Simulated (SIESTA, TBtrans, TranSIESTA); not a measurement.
## Transport through 5 atomic layers of Si(001), Si-terminated, between Al(100) leads (relaxed at zero bias, lead layers held)

A study of how the conductance of 5 atomic layers of Si(001), Si-terminated, between Al(100) leads (relaxed at zero bias, lead layers held) changes with the level of theory. The current runs along the third cell vector; the first and last atoms are layers of the leads.

Calculated with SIESTA 5.4.2, TranSIESTA 5.4.2 and TBtrans 5.4.2; PBE, numerical atomic orbitals (DZP), PseudoDojo norm-conserving files converted to PSML; other levels are named step by step, in the first sound run; inputs show where later runs differ.

### Step 1. The starting structure

The cell holds 31 atoms: 26 Al and 5 Si. Its edges and angles: a = 4.040 Å, b = 4.040 Å, c = 32.083 Å, α = 90.0°, β = 90.0°, γ = 90.0°. Regions: left electrode layer, 8 atoms (8 Al); scattering region, 15 atoms (10 Al and 5 Si); right electrode layer, 8 atoms (8 Al). The structure's axis is c.

### Step 2. Relaxation with the leads held

Contact distances set the coupling to the leads, so they are relaxed before any transport step; the lead layers are held so that they stay copies of the electrode cell.

File RELAX.fdf:

```
SystemLabel RELAX
NumberOfAtoms 31
NumberOfSpecies 2
%block ChemicalSpeciesLabel
  1 13 Al
  2 14 Si
%endblock ChemicalSpeciesLabel
LatticeConstant 1.0 Ang
%block LatticeVectors
  4.040000 0.000000 0.000000
  0.000000 4.040000 0.000000
  0.000000 0.000000 32.082907
%endblock LatticeVectors
AtomicCoordinatesFormat Ang
%block AtomicCoordinatesAndAtomicSpecies
  0.000000 0.000000 1.010000 1
  2.020000 2.020000 1.010000 1
  2.020000 0.000000 3.030000 1
  0.000000 2.020000 3.030000 1
  0.000000 0.000000 5.050000 1
  2.020000 2.020000 5.050000 1
  2.020000 0.000000 7.070000 1
  0.000000 2.020000 7.070000 1
  0.000000 0.000000 9.090000 1
  2.020000 2.020000 9.090000 1
  2.020000 0.000000 11.110000 1
  0.000000 2.020000 11.110000 1
  0.000000 0.000000 12.405994 2
  2.020000 0.000000 13.718724 2
  2.020000 2.020000 15.031454 2
  0.000000 2.020000 16.344183 2
  0.000000 0.000000 17.656913 2
  2.020000 0.000000 18.952907 1
  0.000000 2.020000 18.952907 1
  0.000000 0.000000 20.972907 1
  2.020000 2.020000 20.972907 1
  2.020000 0.000000 22.992907 1
  0.000000 2.020000 22.992907 1
  0.000000 0.000000 25.012907 1
  2.020000 2.020000 25.012907 1
  2.020000 0.000000 27.032907 1
  0.000000 2.020000 27.032907 1
  0.000000 0.000000 29.052907 1
  2.020000 2.020000 29.052907 1
  2.020000 0.000000 31.072907 1
  0.000000 2.020000 31.072907 1
%endblock AtomicCoordinatesAndAtomicSpecies
XC.Functional GGA
XC.Authors PBE
PAO.BasisSize DZP
PAO.EnergyShift 0.01 Ry
PAO.SplitNorm 0.15
Mesh.Cutoff 250 Ry
ElectronicTemperature 800 K
Spin non-polarized
MaxSCFIterations 100
SCF.MustConverge false
SCF.DM.Tolerance 0.0002
SCF.H.Tolerance 0.002 eV
SCF.Mixer.Method Pulay
SCF.Mixer.Weight 0.05
SCF.Mixer.History 10
WriteMullikenPop 1
%block kgrid.MonkhorstPack
  6 0 0 0.0
  0 6 0 0.0
  0 0 2 0.0
%endblock kgrid.MonkhorstPack
Diag.ParallelOverK true
MD.TypeOfRun Broyden
MD.Steps 40
MD.MaxForceTol 0.05 eV/Ang
MD.MaxDispl 0.15 Ang
Geometry.Must.Converge false
WriteForces true
WriteMDXmol true
%block Geometry.Constraints
  atom [1 -- 8]
  atom [24 -- 31]
%endblock Geometry.Constraints
```

On the command line:

```bash
> OMP_NUM_THREADS=1 mpirun -n 4 siesta RELAX.fdf > relax.out
```

The program printed:

```text
[set-up: chosen lines alone; mixer, timer, moment and ruler lines and repeats of a warning are left out throughout]
                           *  WELCOME TO SIESTA  *
reinit: Reading from file RELAX.fdf
reinit: System Label: RELAX
%block PAO.Basis                 # Define Basis set
# WARNING: This information might be incomplete!
Al                    2                    # Species label, number of l-shells
 n=3   0   2                         # n, l, Nzeta
   6.130      4.449
   1.000      1.000
 n=3   1   2 P   1                   # n, l, Nzeta, Polarization, NzetaPol
   7.969      5.883
   1.000      1.000
Si                    2                    # Species label, number of l-shells
 n=3   0   2                         # n, l, Nzeta
   5.392      3.847
   1.000      1.000
 n=3   1   2 P   1                   # n, l, Nzeta, Polarization, NzetaPol
   6.844      4.952
   1.000      1.000
%endblock PAO.Basis
siesta: System type = bulk
initatomlists: Number of atoms, orbitals, and projectors:     31   403   558
redata: Spin configuration                          = none
redata: Mesh Cutoff                                 =   250.0000 Ry
redata: Max. number of SCF Iter                     =      100
Total number of electrons:    98.000000
siesta: k-grid: Number of k-points = 46
  [ 1 -- 8 ]
  [ 24 -- 31 ]
                        Begin Broyden opt. move =      0
Attempting to read DM from file... Failed...
InitMesh: MESH = 40 x 40 x 320 = 512000
InitMesh: Mesh cutoff (required, used) =   250.000   270.931 Ry
[...]
iscf     Eharris(eV)        E_KS(eV)     FreeEng(eV)     dDmax    Ef(eV) dHmax(eV)
   scf:    1    -2114.004685    -2205.617177    -2205.775857  1.747427 -4.591739 14.248834
   scf:    2    -2029.422191    -2157.617584    -2157.796811  0.029545 -4.580234 42.710952
   scf:    3    -2208.554360    -2209.542146    -2209.710014  0.019131 -4.577140  1.456890
   scf:    4    -2209.705041    -2209.639731    -2209.807856  0.003016 -4.575012  0.718793
   scf:    5    -2209.745856    -2209.705886    -2209.874714  0.005896 -4.572165  0.661330
   scf:    6    -2209.761684    -2209.744294    -2209.912572  0.006724 -4.572551  0.462267
   scf:    7    -2209.556930    -2209.703100    -2209.873432  0.007337 -4.573302  1.727875
   scf:    8    -2209.722331    -2209.766852    -2209.935520  0.002975 -4.576017  0.522286
   scf:    9    -2209.441296    -2209.644674    -2209.811976  0.002997 -4.578772  2.382806
   scf:   10    -2209.723366    -2209.772904    -2209.942713  0.003282 -4.578356  0.417069
   scf:   11    -2209.767709    -2209.775883    -2209.945140  0.003423 -4.582015  0.364260
   scf:   12    -2209.754960    -2209.772228    -2209.942167  0.001897 -4.582212  0.462487
[... 137 or more further cycles, with the geometry moves between them ...]
   scf:    5    -2241.292569    -2205.670514    -2205.832194  0.037903 -4.599784 14.590635
   scf:    6    -2211.979258    -2210.809437    -2210.973150  0.009114 -4.591718  1.904320
   scf:    7    -2210.685425    -2210.862170    -2211.026518  0.001988 -4.589293  1.251077
   scf:    8    -2210.768444    -2210.875936    -2211.039997  0.001892 -4.590310  0.964939
   scf:    9    -2210.902316    -2210.901005    -2211.065272  0.000595 -4.589622  0.049491
   scf:   10    -2210.899870    -2210.900728    -2211.065100  0.000332 -4.589487  0.116134
   scf:   11    -2210.899853    -2210.900369    -2211.064732  0.000199 -4.589619  0.169360
   scf:   12    -2210.875205    -2210.893912    -2211.058184  0.000481 -4.590220  0.535888
   scf:   13    -2210.901011    -2210.901064    -2211.065429  0.000379 -4.589954  0.002911
   scf:   14    -2210.901056    -2210.901060    -2211.065429  0.000031 -4.590037  0.003042
   scf:   15    -2210.901056    -2210.901058    -2211.065430  0.000057 -4.590196  0.002702
   scf:   16    -2210.901054    -2210.901056    -2211.065430  0.000048 -4.590342  0.000407
SCF Convergence by DM+H criterion
max |DM_out - DM_in|         :     0.0000475575
max |H_out - H_in|      (eV) :     0.0004067817
SCF cycle converged after 16 iterations
[...]
siesta: E_KS(eV) =            -2210.9011
[...]
Max    0.027208    constrained
[...]
outcoor: Relaxed atomic coordinates (Ang):
[...]
siesta: Final energy (eV):
siesta:  Band Struct. =    -910.129529
siesta:       Kinetic =     813.545011
siesta:       Hartree =      69.760318
siesta:         Edftu =       0.000000
siesta:       Eso     =       0.000000
siesta:    Ext. field =       0.000000
siesta:         Exch. =    -840.017648
siesta:         Corr. =    -138.478640
siesta:     Bulk bias =       0.000000
siesta:   Exch.-corr. =    -978.496289
siesta:  Ion-electron =    -873.392588
siesta:       Ion-ion =   -1242.317509
siesta:       Ekinion =       0.000000
siesta: D3 dispersion =       0.000000
siesta:         Total =   -2210.901056
siesta:         Fermi =      -4.590342
siesta: Atomic forces (eV/Ang):
siesta:      1   -0.000000   -0.000000   -0.009210
siesta:      2   -0.000000    0.000000    0.037049
siesta:      3    0.000000    0.000000    0.027494
siesta:      4   -0.000000   -0.000000   -0.046530
siesta:      5    0.000000   -0.000000   -0.111550
siesta:      6    0.000000   -0.000000    0.016419
siesta:      7   -0.000000   -0.000000   -0.298943
siesta:      8    0.000000    0.000000   -0.404471
siesta:      9    0.000000   -0.000000   -0.005071
siesta:     10   -0.000000    0.000000    0.003115
siesta:     11   -0.000000   -0.000000    0.019367
siesta:     12    0.000000    0.000000    0.017583
siesta:     13    0.000000   -0.000000    0.023564
siesta:     14   -0.000000    0.000000    0.023025
siesta:     15   -0.000000   -0.000000    0.017459
siesta:     16    0.000000   -0.000000    0.012106
siesta:     17    0.000000    0.000000    0.026362
siesta:     18   -0.000000    0.000000    0.027208
siesta:     19    0.000000    0.000000    0.026785
siesta:     20    0.000000    0.000000   -0.006729
siesta:     21    0.000000    0.000000    0.011902
siesta:     22   -0.000000   -0.000000    0.004396
siesta:     23    0.000000    0.000000   -0.001974
siesta:     24    0.000000    0.000000    0.331358
siesta:     25   -0.000000    0.000000    0.207893
siesta:     26   -0.000000    0.000000    0.065889
siesta:     27   -0.000000   -0.000000   -0.009499
siesta:     28   -0.000000   -0.000000    0.027786
siesta:     29    0.000000    0.000000   -0.018789
siesta:     30    0.000000   -0.000000   -0.004453
siesta:     31    0.000000    0.000000   -0.008591
siesta: ----------------------------------------
siesta:    Tot    0.000000    0.000000    0.000949
[...]
WARNING: BASIS_ENTHALPY and BASIS_HARRIS_ENTHALPY files are deprecated. They will be removed in future releases.
[...]
Mulliken Atomic Populations:
Atom #   charge [q] valence [e]  Species
     1    -0.001807    3.001807  Al
     2    -0.002484    3.002484  Al
     3    -0.003658    3.003658  Al
     4    -0.002677    3.002677  Al
     5    -0.005841    3.005841  Al
     6    -0.015681    3.015681  Al
     7     0.035893    2.964107  Al
     8     0.021605    2.978395  Al
     9     0.103712    2.896288  Al
    10     0.015651    2.984349  Al
    11    -0.002476    3.002476  Al
    12    -0.220429    3.220429  Al
    13     0.034405    3.965595  Si
    14     0.026911    3.973089  Si
    15     0.033042    3.966958  Si
    16     0.028144    3.971856  Si
    17     0.040071    3.959929  Si
    18    -0.219857    3.219857  Al
    19    -0.007393    3.007393  Al
    20     0.084040    2.915960  Al
    21     0.006341    2.993659  Al
    22     0.026570    2.973430  Al
    23     0.042563    2.957437  Al
    24     0.013753    2.986247  Al
    25     0.002972    2.997028  Al
    26    -0.008618    3.008618  Al
    27    -0.012487    3.012487  Al
    28    -0.002970    3.002970  Al
    29    -0.003561    3.003561  Al
    30    -0.002903    3.002903  Al
    31    -0.002830    3.002830  Al
--------------------
 Total     0.000000
[...]
Job completed
Job completed
```

Run time: 20 min. Hardware: 4 MPI ranks of Arm Neoverse V1, shared host; peak memory 1.6 GiB.

Relaxation path:

```
step  energy less that of the first step (eV)
   1                                   0.0000
   2                                  -0.4523
   3                                  -1.0098
   4                                  -1.0583
   5                                  -1.0740
   6                                  -1.0912
   7                                  -1.0988
   8                                  -1.1150
   9                                  -1.1159
```

The atoms that moved most (Å):

| atom | dx | dy | dz | length |
| --- | --- | --- | --- | --- |
| Al19 | 0.000 | 0.000 | 0.277 | 0.277 |
| Al11 | 0.000 | 0.000 | -0.252 | 0.252 |
| Al20 | 0.000 | 0.000 | 0.199 | 0.199 |
| Al9 | 0.000 | 0.000 | -0.149 | 0.149 |
| Al18 | 0.000 | 0.000 | 0.146 | 0.146 |
| Si13 | 0.000 | 0.000 | 0.133 | 0.133 |
| Al12 | 0.000 | 0.000 | -0.124 | 0.124 |
| Si17 | 0.000 | 0.000 | -0.118 | 0.118 |

Final coordinates:

```cif
data_structure
_symmetry_space_group_name_H-M 'P 1'
_symmetry_Int_Tables_number 1
_cell_length_a 4.0400
_cell_length_b 4.0400
_cell_length_c 32.0829
_cell_angle_alpha 90.000
_cell_angle_beta 90.000
_cell_angle_gamma 90.000
_cell_volume 523.64
loop_
_atom_site_label
_atom_site_type_symbol
_atom_site_fract_x
_atom_site_fract_y
_atom_site_fract_z
_atom_site_occupancy
Al1 Al 0.00000 0.00000 0.03148 1
Al2 Al 0.50000 0.50000 0.03148 1
Al3 Al 0.50000 0.00000 0.09444 1
Al4 Al 0.00000 0.50000 0.09444 1
Al5 Al 0.00000 0.00000 0.15740 1
Al6 Al 0.50000 0.50000 0.15740 1
Al7 Al 0.50000 0.00000 0.22037 1
Al8 Al 0.00000 0.50000 0.22037 1
Al9 Al 0.00000 0.00000 0.27867 1
Al10 Al 0.50000 0.50000 0.28163 1
Al11 Al 0.50000 0.00000 0.33843 1
Al12 Al 0.00000 0.50000 0.34242 1
Si13 Si 0.00000 0.00000 0.39083 1
Si14 Si 0.50000 0.00000 0.43037 1
Si15 Si 0.50000 0.50000 0.46860 1
Si16 Si 0.00000 0.50000 0.50692 1
Si17 Si 0.00000 0.00000 0.54666 1
Al18 Al 0.50000 0.00000 0.59529 1
Al19 Al 0.00000 0.50000 0.59939 1
Al20 Al 0.00000 0.00000 0.65993 1
Al21 Al 0.50000 0.50000 0.65670 1
Al22 Al 0.50000 0.00000 0.71933 1
Al23 Al 0.00000 0.50000 0.71885 1
Al24 Al 0.00000 0.00000 0.77963 1
Al25 Al 0.50000 0.50000 0.77963 1
Al26 Al 0.50000 0.00000 0.84260 1
Al27 Al 0.00000 0.50000 0.84260 1
Al28 Al 0.00000 0.00000 0.90556 1
Al29 Al 0.50000 0.50000 0.90556 1
Al30 Al 0.50000 0.00000 0.96852 1
Al31 Al 0.00000 0.50000 0.96852 1
```

This step gave:

```
free energy                            : -2211.0654 eV
Fermi energy                           : -4.590 eV
orbitals                               : 403
largest force component on a free atom : 0.02721 eV/Å
geometry steps                         : 10
```

The path lists 9 of the run's 10 geometries; the energy of the last one is missing from the table. From the first geometry to the last the energy changes by -1.12 eV.

### Step 3. The electrode

This step: PBE, numerical atomic orbitals (DZP), PseudoDojo norm-conserving files converted to PSML; periodic bulk run (SIESTA 5.4.2).

System of this step: principal layer of the lead. The cell holds 8 atoms: 8 Al. Its edges and angles: a = 4.040 Å, b = 4.040 Å, c = 8.080 Å, α = 90.0°, β = 90.0°, γ = 90.0°. The structure's axis is c.

The half-infinite leads enter through self-energies, which come from the Hamiltonian of one bulk principal layer. This run also gives the lead's Fermi level, to which the junction is matched.

File ELEC.fdf:

```
SystemLabel ELEC
NumberOfAtoms 8
NumberOfSpecies 2
%block ChemicalSpeciesLabel
  1 13 Al
  2 14 Si
%endblock ChemicalSpeciesLabel
LatticeConstant 1.0 Ang
%block LatticeVectors
  4.040000 0.000000 0.000000
  0.000000 4.040000 0.000000
  0.000000 0.000000 8.080000
%endblock LatticeVectors
AtomicCoordinatesFormat Ang
%block AtomicCoordinatesAndAtomicSpecies
  0.000000 0.000000 1.010000 1
  2.020000 2.020000 1.010000 1
  2.020000 0.000000 3.030000 1
  0.000000 2.020000 3.030000 1
  0.000000 0.000000 5.050000 1
  2.020000 2.020000 5.050000 1
  2.020000 0.000000 7.070000 1
  0.000000 2.020000 7.070000 1
%endblock AtomicCoordinatesAndAtomicSpecies
XC.Functional GGA
XC.Authors PBE
PAO.BasisSize DZP
PAO.EnergyShift 0.01 Ry
PAO.SplitNorm 0.15
Mesh.Cutoff 250 Ry
ElectronicTemperature 300 K
Spin non-polarized
MaxSCFIterations 200
SCF.MustConverge true
SCF.DM.Tolerance 0.0001
SCF.H.Tolerance 0.001 eV
SCF.Mixer.Method Pulay
SCF.Mixer.Weight 0.05
SCF.Mixer.History 10
WriteMullikenPop 1
%block kgrid.MonkhorstPack
  6 0 0 0.0
  0 6 0 0.0
  0 0 12 0.0
%endblock kgrid.MonkhorstPack
Diag.ParallelOverK true
TS.HS.Save true
TS.DE.Save true
```

On the command line:

```bash
> OMP_NUM_THREADS=1 mpirun -n 4 siesta ELEC.fdf > dzp.lead.out
```

The program printed:

```text
[set-up: chosen lines alone; mixer, timer, moment and ruler lines and repeats of a warning are left out throughout]
                           *  WELCOME TO SIESTA  *
reinit: Reading from file ELEC.fdf
reinit: System Label: ELEC
%block PAO.Basis                 # Define Basis set
# WARNING: This information might be incomplete!
Al                    2                    # Species label, number of l-shells
 n=3   0   2                         # n, l, Nzeta
   6.130      4.449
   1.000      1.000
 n=3   1   2 P   1                   # n, l, Nzeta, Polarization, NzetaPol
   7.969      5.883
   1.000      1.000
Si                    2                    # Species label, number of l-shells
 n=3   0   2                         # n, l, Nzeta
   5.392      3.847
   1.000      1.000
 n=3   1   2 P   1                   # n, l, Nzeta, Polarization, NzetaPol
   6.844      4.952
   1.000      1.000
%endblock PAO.Basis
siesta: System type = bulk
initatomlists: Number of atoms, orbitals, and projectors:      8   104   144
redata: Spin configuration                          = none
redata: Mesh Cutoff                                 =   250.0000 Ry
redata: Max. number of SCF Iter                     =      200
Total number of electrons:    24.000000
siesta: k-grid: Number of k-points = 240
Attempting to read DM from file... Failed...
InitMesh: MESH = 40 x 40 x 80 = 128000
InitMesh: Mesh cutoff (required, used) =   250.000   270.931 Ry
[...]
iscf     Eharris(eV)        E_KS(eV)     FreeEng(eV)     dDmax    Ef(eV) dHmax(eV)
   scf:    1     -481.147453     -503.927967     -503.934784  1.649032 -4.636095  0.067310
   scf:    2     -503.929776     -503.928872     -503.935675  0.001825 -4.638046  0.063763
   scf:    3     -503.944680     -503.936961     -503.943513  0.031350 -4.674438  0.000718
   scf:    4     -503.936961     -503.936961     -503.943513  0.000088 -4.674454  0.000393
SCF Convergence by DM+H criterion
max |DM_out - DM_in|         :     0.0000877021
max |H_out - H_in|      (eV) :     0.0003925627
SCF cycle converged after 4 iterations
[...]
siesta: E_KS(eV) =             -503.9370
[...]
Max    0.000000    constrained
[...]
siesta: Final energy (eV):
siesta:  Band Struct. =    -218.886643
siesta:       Kinetic =     184.733382
siesta:       Hartree =       0.758934
siesta:         Edftu =       0.000000
siesta:       Eso     =       0.000000
siesta:    Ext. field =       0.000000
siesta:         Exch. =    -201.165648
siesta:         Corr. =     -34.619771
siesta:     Bulk bias =       0.000000
siesta:   Exch.-corr. =    -235.785420
siesta:  Ion-electron =    -168.999287
siesta:       Ion-ion =    -284.644571
siesta:       Ekinion =       0.000000
siesta: D3 dispersion =       0.000000
siesta:         Total =    -503.936961
siesta:         Fermi =      -4.674454
[...]
WARNING: BASIS_ENTHALPY and BASIS_HARRIS_ENTHALPY files are deprecated. They will be removed in future releases.
[...]
Mulliken Atomic Populations:
Atom #   charge [q] valence [e]  Species
     1     0.000000    3.000000  Al
     2     0.000000    3.000000  Al
     3     0.000000    3.000000  Al
     4    -0.000000    3.000000  Al
     5     0.000000    3.000000  Al
     6    -0.000000    3.000000  Al
     7    -0.000000    3.000000  Al
     8    -0.000000    3.000000  Al
--------------------
 Total     0.000000
[...]
Job completed
Job completed
```

Elapsed: 15 s, on 4 MPI ranks; peak memory 0.85 GiB.

Numbers from this step:

```
free energy                                    : -503.9435 eV
Fermi energy                                   : -4.674 eV
orbitals                                       : 104
largest coupling past the next principal layer : 0 eV
```

SIESTA lists orbital radii in bohr. The longest on the lead's atoms, 7.97 bohr, is 4.22 Å, so two such orbitals overlap up to 8.43 Å; the nearest atoms of layers two apart are 10.30 Å apart. The projectors of the pseudopotentials let the Hamiltonian reach a little farther than the overlap.

The open system couples each principal layer to its neighbours alone. The stored Hamiltonian has no element past the next layer.

[end of part 1 of 5]

[Logs are printed without paths, hosts, clocks, repeated set-up lines and the standing remarks that a program may print on its own settings, such as how far it seeks lower states.]

[Hosts, paths, dates, database ids (printed as entryN), source tags and the programs' standing remarks are cut or masked in the printed files.]

[The hand estimate by Mott's formula is printed only where it lies within 25 % of the full integral.]
